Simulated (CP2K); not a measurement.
# Core excitations of methylamine, part 3 of 3

Wanted: line positions and strengths at the C K and N K edges of methylamine.

CP2K 2026.2; core excitations of methylamine by linear-response TDDFT with core-valence separation.

So far. Step 8 (Another functional, N K edge): Against PBEh(45%) in aug-cc-pVTZ, the leading line moves by -17.36 eV, to 379.66 eV; the strength of N2's goes from 0.0086 to 0.0017, so the two may not be the same state. The next line of N2 over the strength cut lies 0.86 eV higher, against 0.97. Step 9 (GW2X on another functional, C K edge): Against PBEh(45%) in aug-cc-pVTZ, the leading line moves by +4.91 eV, to 288.68 eV. The next line of C1 over the strength cut lies 0.89 eV higher, against 0.96.

**10. Another basis, N K edge**

Level of this step: core excitations by linear-response TDDFT with core-valence separation, all-electron GAPW, PBEh(45%) (CP2K).

Changed: basis from aug-cc-pVTZ to aug-cc-pVDZ.

File run.inp:

```
&GLOBAL
  PROJECT mol
  RUN_TYPE ENERGY
  PRINT_LEVEL LOW
  PREFERRED_DIAG_LIBRARY SCALAPACK
&END GLOBAL
&FORCE_EVAL
  &DFT
    BASIS_SET_FILE_NAME EMSL_BASIS_SETS
    POTENTIAL_FILE_NAME POTENTIAL
    AUTO_BASIS RI_XAS MEDIUM
    CHARGE 0
    &MGRID
      CUTOFF 300
      REL_CUTOFF 50
      NGRIDS 5
    &END MGRID
    &QS
      METHOD GAPW
    &END QS
    &POISSON
      PERIODIC NONE
      PSOLVER WAVELET
    &END POISSON
    &SCF
      SCF_GUESS ATOMIC
      EPS_SCF 1.0E-07
      MAX_SCF 60
    &END SCF
    &XC
      &XC_FUNCTIONAL
        &HYB_GGA_XC_PBEH
          _BETA 0.45
        &END HYB_GGA_XC_PBEH
      &END XC_FUNCTIONAL
      &HF
        FRACTION 0.45
        &MEMORY
          MAX_MEMORY 3000
        &END MEMORY
      &END HF
    &END XC
    &XAS_TDP
      &DONOR_STATES
        DEFINE_EXCITED BY_INDEX
        ATOM_LIST 2
        STATE_TYPES 1s
        N_SEARCH 2
        LOCALIZE
      &END DONOR_STATES
      TAMM_DANCOFF T
      N_EXCITED 30
      GRID N 150 200
      &KERNEL
        RI_REGION 3
        &XC_FUNCTIONAL
          &HYB_GGA_XC_PBEH
            _BETA 0.45
          &END HYB_GGA_XC_PBEH
        &END XC_FUNCTIONAL
        &EXACT_EXCHANGE
          FRACTION 0.45
        &END EXACT_EXCHANGE
      &END KERNEL
    &END XAS_TDP
    &LOCALIZE
    &END LOCALIZE
  &END DFT
  &SUBSYS
    &CELL
      ABC 11 11 11
      PERIODIC NONE
    &END CELL
    &TOPOLOGY
      &CENTER_COORDINATES
      &END CENTER_COORDINATES
    &END TOPOLOGY
    &COORD
      C    -0.568145    0.092874   -0.004130
      N     0.858226   -0.077763   -0.322048
      H    -1.155618   -0.623035   -0.594607
      H    -0.888325    1.099102   -0.306204
      H    -0.837436   -0.044261    1.059647
      H     1.168245   -1.015741   -0.063639
      H     1.423053    0.568825    0.230981
    &END COORD
    &KIND C
      BASIS_SET aug-cc-pVDZ
      POTENTIAL ALL
    &END KIND
    &KIND N
      BASIS_SET aug-cc-pVDZ
      POTENTIAL ALL
    &END KIND
    &KIND H
      BASIS_SET aug-cc-pVDZ
      POTENTIAL ALL
    &END KIND
  &END SUBSYS
&END FORCE_EVAL
```

Command:

```console
> OMP_NUM_THREADS=2 cp2k.psmp -i run.inp -o run.out
```

Numbers of over 12 decimals in the logs are rounded to 6 here.

The log of the run:

```text
 [... SCF ...]
 Total energy:                                               -95.765982
 [...]
  # Start of calculations for donor state of type 1s for atom   2 of kind N
    The following localized MO(s) have been associated with the donor state(s)
    based on the overlap with the components of a minimal STO basis:
                                             Spin   MO index     overlap(sum)
                                                1          1          0.99631
    The next best overlap for spin 1 is 0.00000 for MO with index    1
    Mulliken population analysis retricted to the associated MO(s) yields:
                                                  Spin  MO index     charge
                                                     1         1      0.997
    Calculations done:
    First singlet XAS excitation energy (eV):                397.344371
  !===========================================================================!
  !     End of TDDFPT driven X-rays absorption spectroscopy calculations      !
  !===========================================================================!
 ENERGY| Total FORCE_EVAL ( QS ) energy [hartree]            -95.765982
```

Elapsed: 20 s, on 2 threads of Arm Neoverse V2, shared host; peak memory 1.1 GiB.

Against PBEh(45%) in aug-cc-pVTZ, the leading line moves by +0.32 eV, to 397.34 eV.

| atom | energy (eV) | states | strength, one atom |
| --- | --- | --- | --- |
| N2 (bonded to C and 2 H) | 397.34 | 1 | 0.0084 |
|  | 398.33 | 1 | 0.0227 |
|  | 398.75 | 1 | 0.0033 |
|  | 399.29 | 1 | 0.0023 |

**11. Another basis, C K edge**

Changed: basis from aug-cc-pVTZ to aug-cc-pVDZ. The orbitals of the earlier run with this functional and basis are copied in, so most of the SCF is skipped.

File run.inp:

```
&GLOBAL
  PROJECT mol
  RUN_TYPE ENERGY
  PRINT_LEVEL LOW
  PREFERRED_DIAG_LIBRARY SCALAPACK
&END GLOBAL
&FORCE_EVAL
  &DFT
    BASIS_SET_FILE_NAME EMSL_BASIS_SETS
    POTENTIAL_FILE_NAME POTENTIAL
    AUTO_BASIS RI_XAS MEDIUM
    CHARGE 0
    &MGRID
      CUTOFF 300
      REL_CUTOFF 50
      NGRIDS 5
    &END MGRID
    &QS
      METHOD GAPW
    &END QS
    &POISSON
      PERIODIC NONE
      PSOLVER WAVELET
    &END POISSON
    &SCF
      SCF_GUESS RESTART
      EPS_SCF 1.0E-07
      MAX_SCF 60
    &END SCF
    &XC
      &XC_FUNCTIONAL
        &HYB_GGA_XC_PBEH
          _BETA 0.45
        &END HYB_GGA_XC_PBEH
      &END XC_FUNCTIONAL
      &HF
        FRACTION 0.45
        &MEMORY
          MAX_MEMORY 3000
        &END MEMORY
      &END HF
    &END XC
    &XAS_TDP
      &DONOR_STATES
        DEFINE_EXCITED BY_INDEX
        ATOM_LIST 1
        STATE_TYPES 1s
        N_SEARCH 2
        LOCALIZE
      &END DONOR_STATES
      TAMM_DANCOFF T
      N_EXCITED 30
      GRID C 150 200
      &KERNEL
        RI_REGION 3
        &XC_FUNCTIONAL
          &HYB_GGA_XC_PBEH
            _BETA 0.45
          &END HYB_GGA_XC_PBEH
        &END XC_FUNCTIONAL
        &EXACT_EXCHANGE
          FRACTION 0.45
        &END EXACT_EXCHANGE
      &END KERNEL
    &END XAS_TDP
    &LOCALIZE
    &END LOCALIZE
  &END DFT
  &SUBSYS
    &CELL
      ABC 11 11 11
      PERIODIC NONE
    &END CELL
    &TOPOLOGY
      &CENTER_COORDINATES
      &END CENTER_COORDINATES
    &END TOPOLOGY
    &COORD
      C    -0.568145    0.092874   -0.004130
      N     0.858226   -0.077763   -0.322048
      H    -1.155618   -0.623035   -0.594607
      H    -0.888325    1.099102   -0.306204
      H    -0.837436   -0.044261    1.059647
      H     1.168245   -1.015741   -0.063639
      H     1.423053    0.568825    0.230981
    &END COORD
    &KIND C
      BASIS_SET aug-cc-pVDZ
      POTENTIAL ALL
    &END KIND
    &KIND N
      BASIS_SET aug-cc-pVDZ
      POTENTIAL ALL
    &END KIND
    &KIND H
      BASIS_SET aug-cc-pVDZ
      POTENTIAL ALL
    &END KIND
  &END SUBSYS
&END FORCE_EVAL
```

The log of the run:

```text
 [... SCF ...]
 Total energy:                                               -95.765982
 [...]
  # Start of calculations for donor state of type 1s for atom   1 of kind C
    The following localized MO(s) have been associated with the donor state(s)
    based on the overlap with the components of a minimal STO basis:
                                             Spin   MO index     overlap(sum)
                                                1          2          0.99435
    The next best overlap for spin 1 is 0.00000 for MO with index    1
    Mulliken population analysis retricted to the associated MO(s) yields:
                                                  Spin  MO index     charge
                                                     1         2      0.994
    Calculations done:
    First singlet XAS excitation energy (eV):                284.009034
  !===========================================================================!
  !     End of TDDFPT driven X-rays absorption spectroscopy calculations      !
  !===========================================================================!
 ENERGY| Total FORCE_EVAL ( QS ) energy [hartree]            -95.765982
```

Elapsed: 7 s, on 2 threads; peak memory 1 GiB.

Against PBEh(45%) in aug-cc-pVTZ, the leading line moves by +0.24 eV, to 284.01 eV. The next line of C1 over the strength cut lies 0.84 eV higher, against 0.96.

| atom | energy (eV) | states | strength, one atom |
| --- | --- | --- | --- |
| C1 (bonded to N and 3 H) | 284.01 | 1 | 0.0087 |
|  | 284.85 | 1 | 0.0015 |
|  | 284.98 | 1 | 0.0189 |
|  | 285.02 | 1 | 0.0216 |

**12. The C K edge level by level**

| level | exact exchange (%) | C1 (eV) |
| --- | --- | --- |
| PBEh(45%) | 45 | 283.77 |
| BHandHLYP | 50 | 285.77 |
| PBEh(45%) + GW2X | 45 | 289.17 |
| BHandHLYP + GW2X | 50 | 288.68 |

Leading lines.

**13. The N K edge level by level**

| level | exact exchange (%) | N2 (eV) |
| --- | --- | --- |
| PBE | 0 | 379.66 |
| PBEh(45%) | 45 | 397.02 |
| PBEh(45%) + GW2X | 45 | 401.22 |

Leading lines.

**14. Results**

```
C 1s ionisation energy, PBEh(45%) + GW2X  : C1 291.43 eV
N 1s ionisation energy, PBEh(45%) + GW2X  : N2 403.82 eV
C K edge, leading lines, PBEh(45%) + GW2X : C1 289.17 eV
N K edge, leading lines, PBEh(45%) + GW2X : N2 401.22 eV
```

What this shows: With GW2X the ionisation energy of C1 follows the functional less (291.43 and 291.36 eV) than the term value does (2.26 and 2.68 eV). At the C K edge the leading line of C1 moves from 283.8 eV (PBEh(45%)) to 285.8 eV (BHandHLYP); with GW2X it lies at 289.2 eV (PBEh(45%)) and 288.7 eV (BHandHLYP). At the N K edge the leading line of N2 moves from 379.7 eV (PBE) to 397.0 eV (PBEh(45%)); with GW2X it lies at 401.2 eV (PBEh(45%)). Lines are vertical, at one geometry, with no vibrational structure. GW2X ionisation energies and lines can be off by 1 to 2 eV either way, and a good line position may hide errors that cancel. These values hold no scalar relativity, about 0.1 eV for C 1s. Rydberg lines, and the discretised continuum above threshold, depend on the basis and the box.

[Banner, clock and machine lines of the logs are left out without a mark of their own.]

[Logs are printed without paths, hosts, clocks, repeated set-up lines and the standing remarks that a program may print on its own settings, such as how far it seeks lower states.]

[Hosts, paths, dates, database ids (printed as entryN), source tags and the programs' standing remarks are cut or masked in the printed files.]
